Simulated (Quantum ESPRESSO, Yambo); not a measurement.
An input for Yambo 5.3.0 (SnSeS (1T monolayer (Janus))):

```
HF_and_locXC
gw0
dyson
em1d
rim_cut
RandQpts= 3000000
RandGvec= 100 RL
CUTGeo= "slab z"
EXXRLvcs= 78 Ry
VXCRLvcs= 312 Ry
Chimod= "HARTREE"
% BndsRnXd
 1 | 69 |
%
NGsBlkXd= 7 Ry
% LongDrXd
 1 | 1 | 0 |
%
% GbndRnge
 1 | 69 |
%
DysSolver= "n"
ExtendOut
GrFnTpXd= "T"
% EnRngeXd
 0 | 10 | eV
%
% DmRngeXd
 0.1 | 0.6 | eV
%
ETStpsXd= 80
% QPkrange
 1 | 1 | 17 | 20 |
 4 | 4 | 17 | 20 |
%
```

```sh
OMP_NUM_THREADS=1 mpirun -n 4 yambo -F gw10.in -J gw10 -C gw10 > gw10.log
```

The stored states that it reads are on a 6×6×1 mesh. The cell holds 3 atoms: 1 Sn, 1 S and 1 Se. Cell: a = 3.789 Å, b = 3.789 Å, c = 15.000 Å, α = 90.0°, β = 90.0°, γ = 120.0°. Vacuum lies along c.

Q: Estimate wall time and host memory on 4 MPI ranks of Arm Neoverse V1, shared host.

It took 16 min; on shared hardware allow 7.9 min to 32 min. Peak host memory was 3.0 GiB.

The screening grows as filled bands × empty bands × pairs of k points, times the square of the screening basis for the matrix.

[Paths, hosts, dates, memory and timing lines, banners, echoed tables and standing remarks are left out of the program output.]

[Logs are printed without paths, hosts, clocks, repeated set-up lines and the standing remarks that a program may print on its own settings, such as how far it seeks lower states.]

[Runs of the session that timed out or met a known fault of the program may be left out.]

[Hosts, paths, dates, database ids (printed as entryN), source tags and the programs' standing remarks are cut or masked in the printed files.]

[This study's Quantum ESPRESSO runs used version 7.5.]
